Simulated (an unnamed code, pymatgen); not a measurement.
**An unknown phase: cell and symmetry from its lines**

Radiation: neutrons of λ = 1.909 Å. One phase. It contains Pt and P. Its calculated density is 16.61 g/cm³.

The pattern is calculated, not measured: kinematic powder neutron diffraction, constant wavelength, bound coherent scattering lengths of natural elements, Lorentz factor 1/(sin² θ cos θ), nuclear scattering alone (pymatgen; isotropic B of 0.23 Å² (Pt) and 0.33 Å² (P)). Listed are lines of intensity 1 or more between 10° and 80°.

```tsv
2θ (°)	d (Å)	I
27.973	3.9493	3.7
39.973	2.7926	3.8
49.495	2.2801	100.0
57.813	1.9746	57.9
65.426	1.7662	3.4
72.600	1.6123	2.9
```

Q: What are the crystal system, the lattice parameters and the possible space groups?

Take 1/d² = (2 sin θ/λ)² for each line. The values are whole multiples N of one number, 0.064115 Å⁻², so the metric is cubic with N = h² + k² + l².

| 2θ (°) | 1/d² (Å⁻²) | N | hkl | a = d√N (Å) |
| --- | --- | --- | --- | --- |
| 27.973 | 0.06412 | 1 | 100 | 3.9492 |
| 39.973 | 0.12823 | 2 | 110 | 3.9493 |
| 49.495 | 0.19235 | 3 | 111 | 3.9493 |
| 57.813 | 0.25647 | 4 | 200 | 3.9493 |
| 65.426 | 0.32057 | 5 | 210 | 3.9493 |
| 72.600 | 0.38469 | 6 | 211 | 3.9493 |

Cell: a = 3.9493 Å; volume 61.6 Å³.

In the true structure no condition holds for general hkl: the lattice is primitive. The space group sets no further condition on zones or rows. Absences alone leave P23, Pm-3, P432, P-43m and Pm-3m; intensities must choose among them.

The cell's mass is ρV/1.6605 = 616 u, which 1 × PPt3 (616.23 u each) matches.

The pattern was computed from this structure, PPt3, Pm-3m (no. 221):

```csv
site,atom,x,y,z
3c,Pt,1/2,1/2,0
1a,P,0,0,0
```

The structure is made up (other elements in a known structure type) and was relaxed with DFT (PBE) in that symmetry; it need not be stable.

Measured cost of the runs behind these results (PPt3), all on 4 threads of Intel Xeon Platinum 8488C (Sapphire Rapids), shared host:

| program | run | level | atoms | k-mesh | cutoff | wall time |
| --- | --- | --- | --- | --- | --- | --- |
| pymatgen | neutron powder pattern | – | – | – | – | 1.2 s |
| unnamed code | cell relaxation | PBE | 4 | 7×7×7 | 420 eV | 3.2 s |

[Logs are printed without paths, hosts, clocks, repeated set-up lines and the standing remarks that a program may print on its own settings, such as how far it seeks lower states.]

[A formula made up here can match a known compound.]
